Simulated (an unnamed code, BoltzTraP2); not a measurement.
# BaCaSe2 (invented, alpha-NaFeO2 type): band edges, effective masses and transport

Aim: where do the bands of BaCaSe2 (invented, alpha-NaFeO2 type) have their extrema, how heavy are electrons and holes, and what Seebeck coefficient follows?

Calculated with the unnamed code; DFT PBEsol, scalar-relativistic, plane waves, PAW.

## 1. The starting structure

It takes space group R-3m (No. 166, trigonal). The conventional cell has a = 4.462 Å, b = 4.462 Å, c = 21.858 Å, α = 90.00°, β = 90.00°, γ = 120.00°. Nearest to Ca lie 6 Se at 3.15 Å. Ba has 6 Se at 3.15 Å nearest. Nearest to Se lie 3 Ca at 3.15 Å and 3 Ba at 3.15 Å. Farther neighbours and most contacts between anions are not listed.

## 2. A first look on a coarse mesh

A coarse mesh with broad smearing shows cheaply whether there is a gap and how far the cell is from rest. The later settings follow from it.

The input, input.yaml:

```yaml
crystal:
  lattice:
    - [2.230922, 1.288023, 7.28616]
    - [-2.230922, 1.288023, 7.28616]
    - [0.0, -2.576047, 7.28616]
  atoms:
    - { symbol: Ca, position: [1.0, 0.0, 0.0] }
    - { symbol: Ba, position: [0.5, 0.5, 0.5] }
    - { symbol: Se, position: [0.25, 0.25, 0.25] }
    - { symbol: Se, position: [0.75, 0.75, 0.75] }
kpoints:
  mp_grid: { grid: [6, 6, 6] }
hamiltonian:
  xc: pbesol
scf:
  occupations: { method: gaussian, width: 0.1 }
output:
  forces: true
  stress: true
  eigenvalues: true
```

Run with:

```bash
> dft run input.yaml --threads 2 --pin off --max-ram 5120MiB --backend cpu --events-out ev --progress --plain --runs-dir out
```

Numbers of over 12 decimals in the logs are rounded to 6 here.

The program printed:

```text
basis.fft_grid_basis auto: the FFT boxes are laid along the combinations [[1, 0, -1], [0, 1, -1], [0, 0, 1]] of the cell's own vectors, 4.462, 4.462 and 7.728 Å long. The dense box has 30×30×54 points. Along the cell's own vectors, as sized, it would have 54×54×54, 3.24 times as many. Of the 12 symmetry operations that the crystal satisfies within crystal.symmetry.tolerance (time reversal apart; of a slab, those that [...]
Engine: dft, x86_64-unknown-linux-gnu
Pseudopotentials: kind: paw
Pseudopotential: Ca, paw, valence charge 10, recommended cutoff 420 eV (normal), Ca.paw
Pseudopotential: Ba, paw, valence charge 10, recommended cutoff 420 eV (normal), Ba.paw
Pseudopotential: Se, paw, valence charge 16, recommended cutoff 420 eV (normal), Se.paw
Functional definition: PBEsol
  exchange = pbesol_x
  correlation = pbesol_c
Crystal: 4 atoms, lattice volume = 125.620 Å³
Basis set: ecut = 420 eV, 2467 PW (Γ), FFT grids on a1−a3, a2−a3, a3, exchange–correlation on 60×60×108 points (8 copies of the dense FFT grid, shifted against one another)
Bands: 32, of which v1, the nominal top of the filled ones, is band 26 counted from 1 (25 counted from 0)
Symmetry: 12 space group operations
Space group: R-3m (ITA 166), of the structure as read, at distance tolerance 5.0e-5 Å
k-points: 32 of 216
Non-local potential: Ca, projectors of the file, l = 0: 3, l = 1: 2, l = 2: 2
Non-local potential: Ba, projectors of the file, l = 0: 3, l = 1: 2, l = 2: 2, l = 3: 2
Non-local potential: Se, projectors of the file, l = 0: 2, l = 1: 2, l = 2: 3, l = 3: 1
PAW form: soft (Blöchl's): semilocal exchange-correlation on the pseudo side does not see the compensation charge
PAW frozen core: Ca, regenerated for the run's functional, and the local potential with it (the file was generated under x = pbe(κ = 0.804, μ = 0.219515), c = pbe(β = 0.066725))
PAW frozen core: Ba, regenerated for the run's functional, and the local potential with it (the file was generated under x = pbe(κ = 0.804, μ = 0.219515), c = pbe(β = 0.066725))
PAW frozen core: Se, regenerated for the run's functional, and the local potential with it (the file was generated under x = pbe(κ = 0.804, μ = 0.219515), c = pbe(β = 0.066725))
PAW one-centre angular grid: Ca, 110 points (default); XC on 64 Gauss nodes
PAW one-centre angular grid: Ba, 194 points (default); XC on 64 Gauss nodes
PAW one-centre angular grid: Se, 590 points (default); XC on 64 Gauss nodes
Initial density: superposition of atomic densities (neutral atoms: chi_scale 0, normalization atom), corrected by the library's trained network
Initial wavefunctions: pseudopotential atomic-orbital guess
Functional: x = pbesol(κ = 0.804, μ = 0.123457), c = pbesol(β = 0.046)
SCF iter   1: F=—  HF=-18512.643058 eV  |F-HF|=—  |Δ(HF+E_count)|=         —  Δρ=2.61e-3  dr2=1.69e-2  ethr=1.77e-3  ⟨swp⟩=8.1  Hψ=5418  notcnv=0
preconditioner: auto → Resta (q_TF=auto, 2.355 Å⁻¹)  ε∞=3.4  [insulator: Δε(μ)=1.934 eV  Ē_g=10.083 eV  σ=0.100 eV  W_gap=1.00  n_scr=28 (ndim 8)  ℏωp=15.5 eV  f_vac=0.012  D(μ)=0.00/eV (n_scr^D=0)  ε∞_Penn≈3.4]
SCF iter   2: F=—  HF=-18512.638359 eV  |F-HF|=—  |Δ(HF+E_count)|=   4.70e-3  Δρ=1.23e-3  dr2=3.20e-3  ethr=3.25e-5  ⟨swp⟩=2.0  Hψ=1495  notcnv=0  defer=1
SCF iter   3: F=—  HF=-18512.637932 eV  |F-HF|=—  |Δ(HF+E_count)|=   4.27e-4  Δρ=4.20e-4  dr2=2.58e-4  ethr=6.16e-6  ⟨swp⟩=2.3  Hψ=1556  notcnv=0  defer=1
SCF iter   4: F=—  HF=-18512.637968 eV  |F-HF|=—  |Δ(HF+E_count)|=   3.57e-5  Δρ=1.46e-4  dr2=2.79e-5  ethr=4.95e-7  ⟨swp⟩=2.0  Hψ=1558  notcnv=0
automatic band count: iteration 4 solves 31 bands in place of 32: the levels show a gap, and the empty bands left out lie too high to hold charge; the band table lists the bands solved (type scf.n_extra_bands for more)
SCF iter   5: F=—  HF=-18512.637980 eV  |F-HF|=—  |Δ(HF+E_count)|=   1.22e-5  Δρ=2.94e-5  dr2=1.32e-6  ethr=5.37e-8  ⟨swp⟩=2.0  Hψ=1341  notcnv=0
SCF iter   6: F=-18512.637981 eV  HF=-18512.637981 eV  |F-HF|=7.71e-8  |Δ(HF+E_count)|=   1.40e-6  Δρ=7.53e-6  dr2=8.31e-8  ethr=1.92e-10  ⟨swp⟩=7.4  Hψ=5332  notcnv=0
SCF 1 converged in 6 iterations: F = -18512.637981 eV  dr2 = 8.31e-8
  greatest PAW one-centre occupation: 1.000 electrons in one spin orbital (limit 2), on the Se atom at site 3 (counted from 0), in its partial waves of l = 2
SCF converged after 6 iterations
Free energy (F): -18512.637981 eV
Harris-Foulkes:  -18512.637981 eV  (|F-HF|=7.71e-8)
Internal energy: -18512.637981 eV  (E = F + TS)
E sigma→0 (E₀):  -18512.637981 eV
Fermi energy:    7.343003 eV
--- Per-component energies (eV) ---
  E_band       = -965.949020
  E_kinetic    = 685.229476
  E_local      = -6366.407035  (includes V_loc(G=0)·N_el)
  E_nonlocal   = -1064.115715
  E_hartree    = 2974.241826
  E_xc         = -511.272581
  E_vxc        = -504.623215  (∫ρ·V_xc dr)
  E_paw        = -9712.057219  (= ΣΔE_a)
  E_vpaw       = 335.489026  (= ΣTr[D̂ρ^β])
  E_aug_tail   = -0.001227  (compensation charges beyond the density's cutoff)
  E_ewald      = -4520.542635
  E_core_change = 2.287128  (= ΣΔE_core)
  E_smearing   = -0.000000  (= −TS)
  E_closure    = 0.000000  (closes the sum)
  Σ components = -18512.637981   (vs F -18512.637981, Δ=0.00e0)
--- Forces (eV/Å), atoms counted from 1 ---
  atom   1  Ca    -0.00000000    -0.00000000    -0.00000000
  atom   2  Ba    -0.00000000     0.00000000    -0.00000000
  atom   3  Se     0.00000000    -0.00000002     1.01252710
  atom   4  Se     0.00000000     0.00000002    -1.01252710
  max |Σ_I F_I| component: 2.50e-30 eV/Å
--- Stress (GPa, compression-positive) ---
       -0.987654       0.000000       0.000000
        0.000000      -0.987654       0.000000
        0.000000       0.000000      -1.402246
  P = ⅓ Tr σ = -1.1259 GPa (-11.259 kbar)
--- Band table (eV; the first three rows and the last of 32) ---
  k-point 0: bands = [... 22 lower, 5.2486, 6.3145, 6.3487, 6.3487, 9.2217, 9.9825, 9.9825, 9.9835, ... 1 higher]
  k-point 1: bands = [... 22 lower, 5.2916, 5.4829, 6.1061, 6.1598, 9.7167, 9.9717, 10.4717, 10.4848, ... 1 higher]
  k-point 2: bands = [... 22 lower, 5.2656, 5.3162, 5.6664, 5.9161, 9.4692, 10.1669, 10.9310, 11.2747, ... 1 higher]
  k-point 31: bands = [... 22 lower, 5.5602, 5.5602, 5.8777, 5.8777, 9.9663, 10.0100, 10.5978, 10.5978, ... 1 higher]
```

It took 7.5 s on 2 threads of Intel Xeon Platinum 8259CL at 2.50GHz (Skylake/Cascade Lake), shared host; peak memory 0.51 GiB.

This step gave:

* free energy: -18512.6380 eV
* pressure: -1.126 GPa
* energy per atom: -4628.1595 eV
* volume per atom: 31.40 Å³
* VBM k: 0, 0, 0
* CBM k: 0, -0.5, -0.5
* gap on the ground-state mesh: 1.991 eV
* direct gap on the ground-state mesh: 2.437 eV

Force by atom:

```csv
atom,x (eV/Å),y (eV/Å),z (eV/Å),size
Ca1,0.00,0.00,0.00,0.00
Ba2,0.00,0.00,0.00,0.00
Se3,0.00,0.00,1.01,1.01
Se4,0.00,0.00,-1.01,1.01
```

The cell starts stretched (-1.1 GPa), and the mesh shows a gap of 1.99 eV.

## 3. Rough relaxation

The start is far from rest, so a rough relaxation on the coarse mesh comes first.

input.yaml, as its differences from that of step 2:

```diff
@@ -20 +20,6 @@
   eigenvalues: true
+relax:
+  adjacent_minimum: "off"
+  f_tol: 0.05
+  max_steps: 80
+  cell: { stress_tol: 0.5 }
```

The program printed:

```text
[...]
Crystal: 4 atoms, lattice volume = 125.620 Å³
Basis set: ecut = 420 eV, 2467 PW (Γ), FFT grids on a1−a3, a2−a3, a3, exchange–correlation on 60×60×108 points (8 copies of the dense FFT grid, shifted against one another)
Bands: 32, of which v1, the nominal top of the filled ones, is band 26 counted from 1 (25 counted from 0)
Symmetry: 12 space group operations
[...]
k-points: 32 of 216
[...]
SCF iter   1: F=—  HF=-18512.643058 eV  |F-HF|=—  |Δ(HF+E_count)|=         —  Δρ=2.61e-3  dr2=1.69e-2  ethr=1.77e-3  ⟨swp⟩=8.1  Hψ=5418  notcnv=0
[...]
SCF iter   6: F=-18512.637981 eV  HF=-18512.637981 eV  |F-HF|=7.73e-8  |Δ(HF+E_count)|=   1.41e-6  Δρ=7.53e-6  dr2=8.30e-8  ethr=1.92e-10  ⟨swp⟩=8.9  Hψ=5828  notcnv=0
SCF 1 converged in 6 iterations: F = -18512.637981 eV  dr2 = 8.30e-8
[...]
relax step   1: F+E_penalty+E_count = -18512.63798127 eV  Δ(F+E_penalty+E_count) = +0.000e0 eV  max|allowed force component| = 1.013e0 eV/Å  Δτ_max = 0.0000 Å  P = -1.126 GPa  Ω = 125.620 Å³  (6 SCF iters, dr2 threshold 1.00e-7 eV, accepted)
Crystal: 4 atoms, lattice volume = 123.035 Å³
Basis set: ecut = 420 eV, 2437 PW (Γ), FFT grids on a1−a3, a2−a3, a3, exchange–correlation on 60×60×108 points (8 copies of the dense FFT grid, shifted against one another)
[...]
iter 1 solved again at ethr=4.00e-4 eV; its pass at ethr=3.10e-3 eV (dr2=2.08e-1 eV) is discarded
[...]
SCF iter   7: F=-18512.847896 eV  HF=-18512.847896 eV  |F-HF|=5.09e-8  |Δ(HF+E_count)|=   5.28e-7  Δρ=7.40e-6  dr2=9.11e-8  ethr=7.69e-10  ⟨swp⟩=7.7  Hψ=5192  notcnv=0
SCF 2 converged in 7 iterations: F = -18512.847896 eV  dr2 = 9.11e-8
relax step   2: F+E_penalty+E_count = -18512.84789640 eV  Δ(F+E_penalty+E_count) = -2.099e-1 eV  max|allowed force component| = 4.455e-2 eV/Å  Δτ_max = 0.1950 Å  P = -1.145 GPa  Ω = 123.035 Å³  energy of the carried Pulay correction = +9.911e-5 eV  (7 SCF iters, dr2 threshold 4.00e-7 eV, accepted)
Crystal: 4 atoms, lattice volume = 120.431 Å³
Basis set: ecut = 420 eV, 2401 PW (Γ), FFT grids on a1−a3, a2−a3, a3, exchange–correlation on 60×60×108 points (8 copies of the dense FFT grid, shifted against one another)
[...]
SCF iter   6: F=-18512.859816 eV  HF=-18512.859816 eV  |F-HF|=5.66e-9  |Δ(HF+E_count)|=   2.69e-7  Δρ=4.54e-6  dr2=4.55e-8  ethr=7.69e-10  ⟨swp⟩=6.9  Hψ=4869  notcnv=0
SCF 3 converged in 6 iterations: F = -18512.859816 eV  dr2 = 4.55e-8
relax step   3: F+E_penalty+E_count = -18512.85981616 eV  Δ(F+E_penalty+E_count) = -1.192e-2 eV  max|allowed force component| = 3.717e-2 eV/Å  Δτ_max = 0.0014 Å  P = -0.244 GPa  Ω = 120.431 Å³  energy of the carried Pulay correction = +2.011e-4 eV  (6 SCF iters, dr2 threshold 4.00e-7 eV, accepted)
[...]
SCF iter   1: F=—  HF=-18512.859617 eV  |F-HF|=—  |Δ(HF+E_count)|=         —  Δρ=1.69e-5  dr2=8.58e-8  ethr=8.98e-7  ⟨swp⟩=3.0  Hψ=7810  notcnv=0
eigensolver tolerance schedule: the retry pair's looser diagonalisation over-reported the residual by 5440.54 of it (diagonalisation noise at an unbounded share of the residual, at the tolerance the schedule requests for it); recorded, not acted on — ethr = c·dr2/N_el stays at c = 1.0e-1
[...]
SCF iter   2: F=—  HF=-18512.859622 eV  |F-HF|=—  |Δ(HF+E_count)|=   4.96e-6  Δρ=8.85e-6  dr2=2.30e-8  ethr=1.65e-10  ⟨swp⟩=3.0  Hψ=2447  notcnv=0
SCF iter   3: F=-18512.859622 eV  HF=-18512.859622 eV  |F-HF|=4.73e-10  |Δ(HF+E_count)|=   4.87e-8  Δρ=2.36e-6  dr2=3.77e-9  ethr=7.69e-12  ⟨swp⟩=5.8  Hψ=5428  notcnv=0
SCF 4 converged in 3 iterations: F = -18512.859622 eV  dr2 = 3.77e-9
relax step   4: F+E_penalty+E_count = -18512.85962187 eV  Δ(F+E_penalty+E_count) = +1.943e-4 eV  max|allowed force component| = 3.729e-2 eV/Å  Δτ_max = 0.0000 Å  P = -0.244 GPa  Ω = 120.431 Å³  stress off target by 2.60e-1 GPa  SCF on the basis re-selected at this cell (its energy is not comparable with the rows above)  (3 SCF iters)
basis re-selected at this cell: Δ(F+E_penalty+E_count) = +1.943e-4 eV, ΔP = -0.000 GPa vs the last step (what re-selecting the basis moved, of the pressure what is left beyond the Pulay correction that the steps carried, after the strain that the cell walked since its last selection, with what the two solves' SCF thresholds leave and, on support functions, any second-order correction that the steps lacked; it is no m [...]
SCF converged after 3 iterations
Free energy (F): -18512.859622 eV
[...]
Internal energy: -18512.859622 eV  (E = F + TS)
E sigma→0 (E₀):  -18512.859622 eV
Fermi energy:    7.803102 eV
[...]
--- Forces (eV/Å), atoms counted from 1 ---
  atom   1  Ca     0.00000000    -0.00000000     0.00000000
  atom   2  Ba     0.00000000     0.00000000    -0.00000000
  atom   3  Se     0.00000000     0.00000000    -0.03728504
  atom   4  Se     0.00000000    -0.00000000     0.03728504
  max |Σ_I F_I| component: 6.94e-18 eV/Å
--- Stress (GPa, compression-positive) ---
       -0.259641       0.000000       0.000000
        0.000000      -0.259641      -0.000000
        0.000000      -0.000000      -0.213519
  P = ⅓ Tr σ = -0.2443 GPa (-2.443 kbar)
--- Band table (eV; the first three rows and the last of 32) ---
  k-point 0: bands = [... 22 lower, 5.7119, 6.8573, 6.8573, 6.9553, 9.8593, 10.3530, 10.4735, 10.4735, ... 2 higher]
  k-point 1: bands = [... 22 lower, 5.7455, 5.9202, 6.6361, 6.6421, 10.1361, 10.4908, 11.0175, 11.0252, ... 2 higher]
  k-point 2: bands = [... 22 lower, 5.5687, 5.7703, 6.2373, 6.3398, 9.7941, 10.6905, 11.6594, 12.0281, ... 2 higher]
  k-point 31: bands = [... 22 lower, 6.1246, 6.1246, 6.2650, 6.2650, 10.2325, 10.5993, 11.2547, 11.2547, ... 2 higher]
--- Relaxed structure (3 steps of the walk, 3 accepted, 1 SCFs on fresh bases) ---
  F+E_penalty+E_count = -18512.85962187 eV   max|allowed force component| = 3.729e-2 eV/Å   (the final SCF, on the basis selected at the relaxed cell)
  cell:  # Å, volume = 120.4311 Å³
    - [2.198001, 1.269016, 7.196023]
    - [-2.198001, 1.269016, 7.196023]
    - [0, -2.538033, 7.196023]
  atoms:
    - { symbol: Ca, position: [1.0, 0.0, -5.551115123125783e-17] }
    - { symbol: Ba, position: [0.5, 0.5, 0.500000] }
    - { symbol: Se, position: [0.258983, 0.258983, 0.258983] }
    - { symbol: Se, position: [0.741017, 0.741017, 0.741017] }
```

Elapsed: 18 s, on 2 threads; peak memory 0.53 GiB; 31 s of CPU time.

Relaxation path:

```csv
step,energy less that of the first step (eV),largest force component (eV/Å),pressure (GPa),volume (Å³)
1,0.0000,1.0125,-1.13,125.62
2,-0.2099,0.0445,-1.15,123.04
3,-0.2218,0.0372,-0.24,120.43
4*,-0.2216,0.0373,-0.24,120.43
```

Relaxation steps marked * repeat the geometry before them on a plane-wave basis chosen anew for their cell, so energy and pressure can jump there.

The run keeps the 12 symmetry operations that it works with, so distortions that break them were not tested.

```csv
"conventional cell, symmetrised",before,after,change
a (Å),4.462,4.396,-1.5 %
b (Å),4.462,4.396,-1.5 %
c (Å),21.858,21.588,-1.2 %
volume (Å³/atom),31.40,30.11,-4.1 %
```

The atoms that moved most (Å, as changes of fractional coordinates times the final cell):

```csv
atom,dx,dy,dz,length
Se4,0.000,0.000,-0.194,0.194
Se3,0.000,0.000,0.194,0.194
```

Numbers from this step:

```yaml
free_energy: -18512.8596 eV
pressure: -0.2443 GPa
energy_per_atom: -4628.2149 eV
volume_per_atom: 30.11 Å³
gap_on_the_ground_state_mesh: 1.702 eV
direct_gap_on_the_ground_state_mesh: 2.262 eV
```

The relaxation ends with a largest force component of 0.037 eV/Å and a pressure of -0.24 GPa.

## 4. Relaxing the structure

Gaps and masses hang on the geometry, which is therefore relaxed at this level first.

The input, input.yaml:

```yaml
crystal:
  lattice:
    - [2.1980006077, 1.2690160779, 7.1960228016]
    - [-2.1980006077, 1.2690160779, 7.1960228016]
    - [0.0, -2.5380326497, 7.1960227145]
  atoms:
    - { symbol: Ca, position: [1.0, 0.0, 0.0] }
    - { symbol: Ba, position: [0.5, 0.5, 0.5] }
    - { symbol: Se, position: [0.2589829609, 0.2589829609, 0.2589829609] }
    - { symbol: Se, position: [0.7410170391, 0.7410170391, 0.7410170391] }
kpoints:
  mp_grid: { grid: [9, 9, 9] }
hamiltonian:
  xc: pbesol
scf:
  occupations: { method: gaussian, width: 0.02 }
output:
  forces: true
  stress: true
  eigenvalues: true
relax:
  adjacent_minimum: "off"
  f_tol: 0.005
  max_steps: 80
  cell: { stress_tol: 0.05 }
```

The program printed:

```text
[...]
Crystal: 4 atoms, lattice volume = 120.431 Å³
Basis set: ecut = 420 eV, 2401 PW (Γ), FFT grids on a1−a3, a2−a3, a3, exchange–correlation on 60×60×108 points (8 copies of the dense FFT grid, shifted against one another)
Bands: 32, of which v1, the nominal top of the filled ones, is band 26 counted from 1 (25 counted from 0)
Symmetry: 12 space group operations
[...]
cell:  # Å, volume = 119.7999 Å³
    - [2.192799, 1.266013, 7.192303]
    - [-2.192799, 1.266013, 7.192303]
    - [0, -2.532027, 7.192303]
  atoms:
    - { symbol: Ca, position: [1.0, 1.1102230246251565e-16, -5.551115123125783e-17] }
    - { symbol: Ba, position: [0.500000, 0.500000, 0.5] }
    - { symbol: Se, position: [0.258729, 0.258729, 0.258729] }
    - { symbol: Se, position: [0.741271, 0.741271, 0.741271] }
[key lines of the parts left out:]
SCF converged after 5 iterations
Free energy (F): -18512.860894 eV
Fermi energy:    7.872560 eV
P = ⅓ Tr σ = 0.0011 GPa (0.011 kbar)
```

It took 44 s on 2 threads; peak memory 0.64 GiB.

The steps of the relaxation:

```csv
step,energy less that of the first step (eV),largest force component (eV/Å),pressure (GPa),volume (Å³)
1,0.0000,0.0376,-0.25,120.43
2,-0.0004,0.0396,0.11,119.57
3,-0.0007,0.0053,0.02,119.74
4,-0.0007,0.0001,0.00,119.80
5*,-0.0007,0.0001,0.00,119.80
```

Relaxation steps marked * repeat the geometry before them on a plane-wave basis chosen anew for their cell, so energy and pressure can jump there.

Forces are held to the 12 operations that the run works with; a distortion that breaks them can't arise in this run.

```csv
"conventional cell, symmetrised",before,after,change
a (Å),4.396,4.386,-0.2 %
b (Å),4.396,4.386,-0.2 %
c (Å),21.588,21.577,-0.1 %
volume (Å³/atom),30.11,29.95,-0.5 %
```

The relaxed structure:

```xyz
4
Lattice="2.1928 1.2660 7.1923 -2.1928 1.2660 7.1923 0.0000 -2.5320 7.1923" Properties=species:S:1:pos:R:3 pbc="T T T"
Ca    2.1928    1.2660    7.1923
Ba    0.0000    0.0000   10.7885
Se    0.0000    0.0000    5.5826
Se    0.0000    0.0000   15.9943
```

This step gave:

```yaml
free_energy: -18512.8609 eV
pressure: 0.001089 GPa
energy_per_atom: -4628.2152 eV
volume_per_atom: 29.95 Å³
cbm_k: 0.1111, -0.4444, -0.4444
gap_on_the_ground_state_mesh: 1.737 eV
direct_gap_on_the_ground_state_mesh: 2.283 eV
```

## 5. Tighter thresholds

The runs that follow take small differences, which need a base closer to rest than an ordinary relaxation gives.

The input, input.yaml:

```yaml
crystal:
  lattice:
    - [2.1927994535, 1.2660131902, 7.1923026394]
    - [-2.1927994535, 1.2660131902, 7.1923026394]
    - [0.0, -2.5320268741, 7.1923025525]
  atoms:
    - { symbol: Ca, position: [1.0, 0.0, 0.0] }
    - { symbol: Ba, position: [0.5, 0.5, 0.5] }
    - { symbol: Se, position: [0.2587290376, 0.2587290376, 0.2587290376] }
    - { symbol: Se, position: [0.7412709624, 0.7412709624, 0.7412709624] }
kpoints:
  mp_grid: { grid: [9, 9, 9] }
hamiltonian:
  xc: pbesol
scf:
  occupations: { method: fixed }
output:
  forces: true
  stress: true
  eigenvalues: true
relax:
  adjacent_minimum: "off"
  f_tol: 0.001
  max_steps: 60
  cell: { stress_tol: 0.01 }
```

The program printed:

```text
[...]
Crystal: 4 atoms, lattice volume = 119.800 Å³
Basis set: ecut = 420 eV, 2383 PW (Γ), FFT grids on a1−a3, a2−a3, a3, exchange–correlation on 60×60×108 points (8 copies of the dense FFT grid, shifted against one another)
Bands: 32, of which v1, the nominal top of the filled ones, is band 26 counted from 1 (25 counted from 0)
Symmetry: 12 space group operations
[...]
cell:  # Å, volume = 119.7999 Å³
    - [2.192799, 1.266013, 7.192303]
    - [-2.192799, 1.266013, 7.192303]
    - [0.0, -2.532027, 7.192303]
  atoms:
    - { symbol: Ca, position: [1.0, 5.551115123125783e-17, -5.551115123125783e-17] }
    - { symbol: Ba, position: [0.5, 0.5, 0.5] }
    - { symbol: Se, position: [0.258729, 0.258729, 0.2587290376] }
    - { symbol: Se, position: [0.7412709624, 0.7412709624, 0.7412709624] }
[key lines of the parts left out:]
SCF converged after 6 iterations
Free energy (F): -18512.860894 eV
Fermi energy:    7.004137 eV
P = ⅓ Tr σ = 0.0011 GPa (0.011 kbar)
```

Elapsed: 19 s, on 2 threads; peak memory 0.64 GiB; 38 s of CPU time.

Little changed from the start: no atom moved by 0.005 Å and no cell edge by 0.1 %.

Numbers from this step:

```
pressure : 0.001088 GPa
```

(Continued in part 2 of 3.)

[Launcher and loader lines and one remark on files are left out of these logs.]

[Logs are printed without paths, hosts, clocks, repeated set-up lines and the standing remarks that a program may print on its own settings, such as how far it seeks lower states.]

[Hosts, paths, dates, database ids (printed as entryN), source tags and the programs' standing remarks are cut or masked in the printed files.]
